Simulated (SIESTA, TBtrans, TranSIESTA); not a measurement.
# graphene, current along armchair, 3 cells wide; a Co atom over a ring: electron transport, part 2 of 5

Wanted: T(E) and the current-voltage curve of graphene, current along armchair, 3 cells wide; a Co atom over a ring. The current runs along the third cell vector; the first and last atoms are layers of the leads.

SIESTA 5.4.2, TranSIESTA 5.4.2 and TBtrans 5.4.2; PBE, numerical atomic orbitals (SZ), PseudoDojo norm-conserving files converted to PSML; Green functions with half-infinite leads (the session's first sound run).

So far. Step 2 (The electrode): SIESTA lists orbital radii in bohr. The longest on the lead's atoms, 5.44 bohr, is 2.88 Å, so two such orbitals overlap up to 5.75 Å; the nearest atoms of layers two apart are 9.31 Å apart. The projectors of the pseudopotentials let the Hamiltonian reach a little farther than the overlap. Step 3 (The junction at zero bias): The open region is not held to a fixed charge; it ends 0.027 electron under neutrality, which is small.

### Step 4. T(E) at 0 V

This step: PBE, numerical atomic orbitals (SZ), PseudoDojo norm-conserving files converted to PSML; open system by non-equilibrium Green functions (TBtrans 5.4.2).

With the Hamiltonian fixed, the transmission follows on an energy grid along the real axis; no further self-consistency is needed.

Input file TBT.fdf:

```
TS.Voltage 0 eV
%block TBT.k
  42 0 0 0.0
  0 1 0 0.0
  0 0 1 0.0
%endblock TBT.k
%block TBT.Contour.line
  from -1.515 eV to 1.515 eV
  delta 0.03 eV
  method mid-rule
%endblock TBT.Contour.line
TBT.T.Bulk true
TBT.DOS.Gf true
TBT.T.Eig 0
TBT.Elecs.Eta 0.0001 eV
%include DEV.fdf
```

Launch:

```console
$ OMP_NUM_THREADS=1 mpirun -n 4 tbtrans TBT.fdf > main.tbt0.out
```

The program printed:

```text
[set-up: chosen lines alone; mixer, timer, moment and ruler lines and repeats of a warning are left out throughout]
                           *  WELCOME TO TBtrans  *
reinit: Reading from file TBT.fdf
reinit: System Label: DEV
tbt: Number of transport k-points = 22
tbt: Electronic temperature (reference)             =  300.0000 K
tbt: No applied bias
tbt:           >> Electrodes <<
tbt: >> Left
tbt:   Chemical shift                               =    0.000000 eV
tbt:   Electronic temperature                       =  300.000000 K
tbt:   Electrode self-energy imaginary Eta          =  0.1000E-03 eV
tbt: >> Right
tbt:   Chemical shift                               =    0.000000 eV
tbt:   Electronic temperature                       =  300.000000 K
tbt:   Electrode self-energy imaginary Eta          =  0.1000E-03 eV
ts:              >> TBtrans contour <<
 Left principal cell is perfect!
 Right principal cell is perfect!
Region (49): [A]-device
  [ 25 -- 73 ]
  [ 1 -- 24 ]
  [ 25 -- 39 ]
  [ 74 -- 97 ]
  [ 59 -- 73 ]
Region (4): [TRI] device region
tbt: [memory] sum of electrode and sparse: 2.402 MB
tbt: Estimated file size of DEV.TBT_UP.nc: 3.374 MB
[...]
Currents (ensure entire Fermi function window):
Left -> Right, V [V] / I [A]:  0.00000     V /  0.00000     A
Left -> Right, V [V] / P [W]:  0.00000     V /  0.00000     W
[...]
tbt: Estimated file size of DEV.TBT_DN.nc: 3.374 MB
[...]
Currents (ensure entire Fermi function window):
Left -> Right, V [V] / I [A]:  0.00000     V /  0.00000     A
Left -> Right, V [V] / P [W]:  0.00000     V /  0.00000     W
```

The job ended after 54 s (4 MPI ranks of Intel Xeon Platinum 8488C (Sapphire Rapids), shared host; peak memory 0.2 GiB).

Each spin; set to 0 where a lead has no channel. Table of transmission by energy, zero at the Fermi level:

| energy (eV) | up | down |
| --- | --- | --- |
| -1.500 | 0.882 | 0.212 |
| -1.410 | 0.779 | 0.170 |
| -1.290 | 0.660 | 0.125 |
| -1.200 | 0.583 | 0.182 |
| -1.110 | 0.516 | 0.135 |
| -0.990 | 0.440 | 0.0439 |
| -0.900 | 0.391 | 0.0388 |
| -0.810 | 0.347 | 0.0371 |
| -0.690 | 0.295 | 0.0375 |
| -0.600 | 0.259 | 0.0374 |
| -0.510 | 0.224 | 0.0360 |
| -0.390 | 0.179 | 0.0320 |
| -0.300 | 0.143 | 0.0269 |
| -0.210 | 0.103 | 0.0196 |
| -0.090 | 0.0471 | 0.0139 |
| 0.000 | 0 | 0 |
| 0.090 | 0.0472 | 0.00652 |
| 0.210 | 0.130 | 0.0191 |
| 0.300 | 0.213 | 0.0361 |
| 0.390 | 0.303 | 0.0590 |
| 0.510 | 0.399 | 0.124 |
| 0.600 | 0.460 | 0.257 |
| 0.690 | 0.522 | 0.401 |
| 0.810 | 0.622 | 0.570 |
| 0.900 | 0.707 | 0.666 |
| 0.990 | 0.797 | 0.757 |
| 1.110 | 0.937 | 0.885 |
| 1.200 | 1.01 | 0.989 |
| 1.290 | 1.11 | 1.11 |
| 1.410 | 1.24 | 1.23 |
| 1.500 | 1.25 | 1.27 |

Mulliken DOS an atom, spin up over height of the atomic layer and energy from the Fermi level.

log10 of the mean of each cell in states/eV. Values, 12 rows by 16 columns:
```
-1.1 -1.0 -1.2 -1.0 -1.1 -1.0 -0.8 -0.8 -0.9 -1.0 -0.8 -0.7 -0.7 -0.7 -1.0 -1.0
-1.5 -1.5 -1.6 -1.6 -1.6 -1.7 -1.5 -1.5 -1.7 -1.6 -1.7 -1.6 -1.6 -1.6 -1.5 -1.5
-1.7 -1.7 -1.7 -1.8 -1.7 -1.8 -1.6 -1.6 -1.8 -1.7 -1.8 -1.7 -1.8 -1.7 -1.7 -1.6
-0.9 -1.0 -0.4 -0.4  0.0 -0.1  0.1  0.2 -0.1  0.0 -0.3 -0.3 -0.7 -0.8 -1.3 -1.2
-2.0 -2.1 -2.1 -2.1 -2.1 -2.1 -1.9 -1.9 -2.1 -2.1 -2.1 -2.1 -2.1 -2.1 -2.1 -2.0
-1.5 -2.1 -1.5 -1.9 -1.5 -1.8 -1.4 -1.4 -1.7 -1.6 -1.8 -1.5 -1.9 -1.5 -2.1 -1.5
-2.7 -2.7 -2.7 -2.7 -2.7 -2.7 -2.5 -2.4 -2.7 -2.7 -2.7 -2.7 -2.7 -2.7 -2.7 -2.7
-2.2 -2.2 -2.3 -2.3 -2.3 -2.3 -2.0 -2.0 -2.3 -2.3 -2.3 -2.3 -2.3 -2.3 -2.2 -2.2
-2.0 -2.0 -2.0 -2.1 -2.1 -2.1 -1.8 -1.7 -2.1 -2.1 -2.1 -2.1 -2.0 -2.0 -1.9 -1.9
-1.8 -1.8 -1.8 -1.9 -1.9 -2.0 -1.5 -1.4 -2.0 -1.9 -1.9 -1.9 -1.8 -1.8 -1.7 -1.7
-1.6 -1.6 -1.7 -1.7 -1.8 -1.8 -1.2 -1.2 -1.8 -1.8 -1.8 -1.7 -1.7 -1.6 -1.6 -1.6
-1.5 -1.5 -1.5 -1.6 -1.6 -1.6 -0.9 -0.9 -1.6 -1.6 -1.6 -1.6 -1.5 -1.5 -1.4 -1.4
```
Columns: height of the atomic layer (Å) from 8.88 to 25.2 (not evenly spaced); rows upwards: energy from the Fermi level (eV) from -1.5 to 1.5.

Mulliken DOS an atom, spin down over height of the atomic layer and energy from the Fermi level.

log10 of the mean of each cell in states/eV. Values, 12 rows by 16 columns:
```
-1.3 -1.3 -1.5 -1.4 -1.4 -1.4 -0.9 -0.9 -1.4 -1.4 -1.4 -1.5 -1.3 -1.4 -1.3 -1.3
-1.5 -1.6 -1.6 -1.6 -1.6 -1.6 -1.0 -0.9 -1.6 -1.5 -1.6 -1.6 -1.6 -1.6 -1.5 -1.5
-1.6 -1.7 -1.7 -1.7 -1.7 -1.7 -0.8 -0.8 -1.7 -1.7 -1.8 -1.7 -1.8 -1.7 -1.7 -1.7
-1.5 -1.6 -1.5 -1.5 -1.6 -1.5 -0.4 -0.3 -1.5 -1.6 -1.5 -1.5 -1.5 -1.5 -1.6 -1.5
-2.0 -2.0 -2.1 -2.0 -2.1 -2.1 -0.8 -0.7 -2.2 -2.1 -2.0 -2.1 -2.0 -2.1 -2.0 -2.0
-2.5 -2.5 -2.5 -2.5 -2.4 -2.4 -1.1 -1.0 -2.4 -2.3 -2.4 -2.4 -2.5 -2.5 -2.5 -2.4
-1.7 -1.4 -1.6 -1.4 -1.5 -1.3 -0.2 -0.1 -1.2 -1.1 -1.1 -1.1 -1.2 -1.2 -1.2 -1.3
-2.2 -2.2 -2.3 -2.3 -2.3 -2.4 -1.5 -1.3 -2.4 -2.3 -2.3 -2.3 -2.3 -2.3 -2.2 -2.2
-2.0 -1.9 -2.0 -2.0 -2.0 -2.1 -1.2 -1.1 -2.2 -2.1 -2.1 -2.1 -2.0 -2.0 -1.9 -1.9
-1.7 -1.7 -1.7 -1.8 -1.7 -1.8 -0.8 -0.7 -1.9 -1.8 -1.8 -1.8 -1.8 -1.8 -1.7 -1.7
-1.6 -1.5 -1.5 -1.5 -1.3 -1.3  0.1  0.2 -1.3 -1.3 -1.4 -1.5 -1.6 -1.6 -1.5 -1.6
-1.6 -1.6 -1.7 -1.7 -1.7 -1.7 -0.6 -0.5 -1.7 -1.7 -1.7 -1.8 -1.7 -1.7 -1.5 -1.5
```
Columns: height of the atomic layer (Å) from 8.88 to 25.2 (not evenly spaced); rows upwards: energy from the Fermi level (eV) from -1.5 to 1.5.

Each spin. Open channels of the lead, up = down against energy, zero at the Fermi level:

energy (eV), open channels of the lead, up = down and a bar:
```
   -1.500       1.43 ##############################
   -1.410       1.29 ###########################
   -1.290       1.19 #########################
   -1.200       1.05 ######################
   -1.110       1.00 #####################
   -0.990       0.90 ###################
   -0.900       0.81 #################
   -0.810       0.71 ###############
   -0.690       0.57 ############
   -0.600       0.52 ###########
   -0.510       0.43 #########
   -0.390       0.33 #######
   -0.300       0.24 #####
   -0.210       0.14 ###
   -0.090       0.05 #
    0.000       0.00 
    0.090       0.05 #
    0.210       0.14 ###
    0.300       0.24 #####
    0.390       0.33 #######
    0.510       0.43 #########
    0.600       0.52 ###########
    0.690       0.57 ############
    0.810       0.71 ###############
    0.900       0.81 #################
    0.990       0.90 ###################
    1.110       1.00 #####################
    1.200       1.09 #######################
    1.290       1.19 #########################
    1.410       1.33 ############################
    1.500       1.38 #############################
```

The leads' Fermi level lies at the Dirac point, where hardly a channel is open and T hangs on the transverse mesh, so it is read away from that point, where few mesh points still carry it. At -0.18 eV T is 0.0561 of 0.143 channels. At +0.18 eV T is 0.0711 of 0.143 channels.

### Step 5. The open system under bias, case first run, bias 0.2 V

This step: PBE, numerical atomic orbitals (SZ), PseudoDojo norm-conserving files converted to PSML; open system by non-equilibrium Green functions (TranSIESTA 5.4.2).

The lower lead's level is set to +0.1 eV and the upper one's to -0.1 eV. The run starts from the density of the voltage before, since a large jump in bias often fails to converge.

Input file DEV.fdf:

```
SystemLabel DEV
NumberOfAtoms 97
NumberOfSpecies 2
%block ChemicalSpeciesLabel
  1 6 C
  2 27 Co
%endblock ChemicalSpeciesLabel
LatticeConstant 1.0 Ang
%block LatticeVectors
  7.380000 0.000000 0.000000
  0.000000 12.000000 0.000000
  0.000000 0.000000 34.086760
%endblock LatticeVectors
AtomicCoordinatesFormat Ang
%block AtomicCoordinatesAndAtomicSpecies
  0.000000 6.000000 0.355141 1
  2.460000 6.000000 0.355141 1
  4.920000 6.000000 0.355141 1
  0.000000 6.000000 1.775281 1
  2.460000 6.000000 1.775281 1
  4.920000 6.000000 1.775281 1
  1.230000 6.000000 2.485564 1
  3.690000 6.000000 2.485564 1
  6.150000 6.000000 2.485564 1
  1.230000 6.000000 3.905704 1
  3.690000 6.000000 3.905704 1
  6.150000 6.000000 3.905704 1
  0.000000 6.000000 4.615986 1
  2.460000 6.000000 4.615986 1
  4.920000 6.000000 4.615986 1
  0.000000 6.000000 6.036126 1
  2.460000 6.000000 6.036126 1
  4.920000 6.000000 6.036126 1
  1.230000 6.000000 6.746409 1
  3.690000 6.000000 6.746409 1
  6.150000 6.000000 6.746409 1
  1.230000 6.000000 8.166549 1
  3.690000 6.000000 8.166549 1
  6.150000 6.000000 8.166549 1
  0.000000 6.000000 8.876831 1
  2.460000 6.000000 8.876831 1
  4.920000 6.000000 8.876831 1
  0.000000 6.000000 10.296971 1
  2.460000 6.000000 10.296971 1
  4.920000 6.000000 10.296971 1
[... 61 atom lines left out ...]
  1.230000 6.000000 32.311479 1
  3.690000 6.000000 32.311479 1
  6.150000 6.000000 32.311479 1
  1.230000 6.000000 33.731618 1
  3.690000 6.000000 33.731618 1
  6.150000 6.000000 33.731618 1
%endblock AtomicCoordinatesAndAtomicSpecies
%block DM.InitSpin
  45 0.50
  46 2.00
  56 0.50
  58 0.50
  60 0.50
%endblock DM.InitSpin
XC.Functional GGA
XC.Authors PBE
PAO.BasisSize SZ
PAO.EnergyShift 0.01 Ry
PAO.SplitNorm 0.15
Mesh.Cutoff 300 Ry
ElectronicTemperature 300 K
Spin polarized
MaxSCFIterations 120
SCF.MustConverge true
SCF.DM.Tolerance 0.002
SCF.H.Tolerance 0.03 eV
TS.SCF.DM.Tolerance 0.0001
TS.SCF.H.Tolerance 3.675e-04 Ry
SCF.Mixer.Method Pulay
SCF.Mixer.Weight 0.05
SCF.Mixer.History 4
WriteMullikenPop 1
%block kgrid.MonkhorstPack
  10 0 0 0.0
  0 1 0 0.0
  0 0 2 0.0
%endblock kgrid.MonkhorstPack
%block TS.Elecs
  Left
  Right
%endblock TS.Elecs
%block TS.Elec.Left
  HS ELEC.TSHS
  DM-init bulk
  chemical-potential Left
  semi-inf-direction -A3
  electrode-position 1
  bulk true
  Eta 0.0001 eV
  Out-of-core true
  tbt.Out-of-core false
%endblock TS.Elec.Left
%block TS.Elec.Right
  HS ELEC.TSHS
  DM-init bulk
  chemical-potential Right
  semi-inf-direction +A3
  electrode-position end -1
  bulk true
  Eta 0.0001 eV
  Out-of-core true
  tbt.Out-of-core false
%endblock TS.Elec.Right
%block TS.ChemPots
  Left
  Right
%endblock TS.ChemPots
%block TS.ChemPot.Left
  mu V/2
  contour.eq
    begin
      C-Left
      T-Left
    end
%endblock TS.ChemPot.Left
%block TS.Contour.C-Left
  part circle
  from -120.0 eV + V/2 to -10 kT + V/2
  points 40
  method g-legendre
%endblock TS.Contour.C-Left
%block TS.Contour.T-Left
  part tail
  from prev to inf
  points 10
  method g-fermi
%endblock TS.Contour.T-Left
%block TS.ChemPot.Right
  mu -V/2
  contour.eq
    begin
      C-Right
      T-Right
    end
%endblock TS.ChemPot.Right
%block TS.Contour.C-Right
  part circle
  from -120.0 eV - V/2 to -10 kT - V/2
  points 40
  method g-legendre
%endblock TS.Contour.C-Right
%block TS.Contour.T-Right
  part tail
  from prev to inf
  points 10
  method g-fermi
%endblock TS.Contour.T-Right
TS.Elecs.Neglect.Principal true
TS.Contours.Eq.Pole 2.5 eV
%block TS.Contours.nEq
  neq
%endblock TS.Contours.nEq
%block TS.Contour.nEq.neq
  part line
  from -|V|/2 - 5 kT to |V|/2 + 5 kT
  delta 0.02 eV
  method mid-rule
%endblock TS.Contour.nEq.neq
SaveElectrostaticPotential true
DM.UseSaveDM true
SolutionMethod transiesta
TS.Voltage 0.2 eV
TS.SCF.dQ.Converge false
TS.Contours.nEq.Eta 0.005 eV
```

Launch:

```console
$ OMP_NUM_THREADS=1 mpirun -n 4 siesta DEV.fdf > main.scf0.2.out
```

The program printed:

```text
[set-up: chosen lines alone; mixer, timer, moment and ruler lines and repeats of a warning are left out throughout]
                           *  WELCOME TO SIESTA  *
reinit: Reading from file DEV.fdf
reinit: System Label: DEV
Semicore shell(s) with  8 electrons included in the valence for Co
# WARNING: This information might be incomplete!
siesta: System type = slab
initatomlists: Number of atoms, orbitals, and projectors:     97   394   786
redata: Spin configuration                          = collinear
redata: Mesh Cutoff                                 =   300.0000 Ry
redata: Max. number of SCF Iter                     =      120
Total number of electrons:   401.000000
siesta: k-grid: Number of k-points = 12
Electrode: Left has very few k-points in the semi-infinite direction, at least 20 is recommended.
ts: Voltage                                         =    0.2000 Volts
ts: Electronic temperature                          =  300.000000 K
ts: Solution method                                 =    BTD
ts:           >> Electrodes <<
ts: >> Left
ts:   Semi-infinite direction for electrode         = negative wrt. E3
ts:   Chemical shift                                =    0.100000 eV
ts:   Electronic temperature                        =  300.000000 K
ts:   Bulk H, S in electrode region                 =    T
ts: >> Right
ts:   Semi-infinite direction for electrode         = positive wrt. E3
ts:   Chemical shift                                =   -0.100000 eV
ts:   Electronic temperature                        =  300.000000 K
ts:   Bulk H, S in electrode region                 =    T
ts:            >> Residual contour <<
ts:    Number of poles                              =   16
ts:    Number of poles                              =   16
ts:          >> Equilibrium contour <<
ts:         >> non-Equilibrium contour <<
 Left principal cell is perfect!
 Right principal cell is perfect!
Attempting to read DM, EDM from TSDE file... Succeeded...
                     *  WELCOME TO TRANSIESTA  *
InitMesh: MESH = 80 x 128 x 360 = 3686400
InitMesh: Mesh cutoff (required, used) =   300.000   308.273 Ry
[...]
transiesta: Charge distribution, target =    401.00000
Total charge                  [Q]  :    201.30467    199.66841    400.97308
Device                        [D]  :    102.86399    101.22994
Left                          [E1] :    45.59062     45.59062
Left                 / device [C1] :     2.42745      2.42622
Right                         [E2] :    45.59062     45.59062
Right                / device [C2] :     2.42261      2.42163
Other                         [O]  :      2.40938      2.40938
Excess charge                [dQ]  : -2.69208E-02
ts-q:         D        E1        C1        E2        C2         dQ    Qup-Qdn
ts-q:   204.199    91.181     4.861    91.181     4.835  0.765E-01  0.157E+01
[...]
iscf     Eharris(eV)        E_KS(eV)     FreeEng(eV)     dDmax    Ef(eV) dHmax(eV)
ts-scf:    1   -24411.626593   -24411.356366   -24411.356366  0.053474 -6.439061  2.358447
[... cut ...]
[...]
transiesta: Charge distribution, target =    401.00000
Total charge                  [Q]  :    201.31952    199.65444    400.97396
Device                        [D]  :    102.87947    101.21629
Left                          [E1] :    45.59062     45.59062
Left                 / device [C1] :     2.42784      2.42589
Right                         [E2] :    45.59062     45.59062
Right                / device [C2] :     2.42159      2.42164
Other                         [O]  :      2.40938      2.40938
Excess charge                [dQ]  : -2.60382E-02
[...]
siesta: Final energy (eV):
siesta:  Band Struct. =   -7000.626760
siesta:       Kinetic =   11937.157045
siesta:       Hartree =   43150.425651
siesta:         Edftu =       0.000000
siesta:       Eso     =       0.000000
siesta:    Ext. field =       0.000000
siesta:         Exch. =   -5674.470036
siesta:         Corr. =    -527.451157
siesta:     Bulk bias =       0.000000
siesta:   Exch.-corr. =   -6201.921193
siesta:  Ion-electron =  -98738.494643
siesta:       Ion-ion =   30125.656850
siesta:       Ekinion =       0.000000
siesta: D3 dispersion =       0.000000
siesta:         Total =  -19727.176290
ts:         E-dN  =      -0.212563
ts:     Band Stru =   -3974.458931
ts:       Kinetic =    7040.045899
ts:      Ion-elec =  -98525.106014
ts:         Total =  -24410.898806
siesta:         Fermi =      -6.439061
[...]
WARNING: BASIS_ENTHALPY and BASIS_HARRIS_ENTHALPY files are deprecated. They will be removed in future releases.
[...]
dhscf: Vacuum level (max, mean) =    0.400999   -0.186390 eV
[...]
Job completed
Job completed
```

Wall time 94 s (4 MPI ranks); peak memory 1.4 GiB.

Numbers from this step:

- excess charge of the open region: -0.026 e

Electrostatic, mean over the points within 1.5 Å of the atoms' projections. Table of potential energy less that at 0 V, bias 0.2 V by z:

z (Å), potential energy less that at 0 V, bias 0.2 V (eV) and a bar from the least value:
```
        0      0.100 ##############################
        1      0.099 ##############################
        2      0.098 ##############################
        3      0.097 ##############################
        4      0.097 ##############################
        5      0.096 #############################
        6      0.096 #############################
        7      0.097 ##############################
        8      0.098 ##############################
        9      0.099 ##############################
       10      0.098 ##############################
       11      0.099 ##############################
       12      0.095 #############################
       13      0.093 #############################
       14      0.079 ###########################
       15      0.062 ########################
       16      0.019 ##################
       17     -0.012 #############
       18     -0.039 #########
       19     -0.059 ######
       20     -0.067 #####
       21     -0.076 ####
       22     -0.080 ###
       23     -0.084 ##
       24     -0.088 ##
       25     -0.093 #
       26     -0.096 #
       27     -0.095 #
       28     -0.095 #
       29     -0.096 #
       30     -0.096 
       31     -0.097 
       32     -0.098 
       33     -0.099
```

Mulliken moment by element, in μB:

| element | atoms | mean | spread (r.m.s.) | least | largest |
| --- | --- | --- | --- | --- | --- |
| C | 96 | 0.00 | 0.00 | -0.02 | 0.01 |
| Co | 1 | 1.85 | 0.00 | 1.85 | 1.85 |

The atoms farthest from the mean of their element:

| atom | x, y, z (Å) | Mulliken moment (μB) |
| --- | --- | --- |
| C44 | 3.69, 6.00, 15.27 | -0.02 |
| C45 | 6.15, 6.00, 15.27 | -0.02 |
| C48 | 3.69, 6.00, 16.69 | -0.01 |
| C39 | 4.92, 6.00, 13.14 | -0.01 |
| C49 | 6.15, 6.00, 16.69 | -0.01 |
| C31 | 1.23, 6.00, 11.01 | -0.01 |
| C41 | 2.46, 6.00, 14.56 | -0.01 |
| C52 | 4.92, 6.00, 17.40 | -0.01 |

The open region is not held to a fixed charge; it ends 0.026 electron under neutrality, which is small.

(Continued in part 3 of 5.)

[Logs are printed without paths, hosts, clocks, repeated set-up lines and the standing remarks that a program may print on its own settings, such as how far it seeks lower states.]

[Hosts, paths, dates, database ids (printed as entryN), source tags and the programs' standing remarks are cut or masked in the printed files.]

[The hand estimate by Mott's formula is printed only where it lies within 25 % of the full integral.]
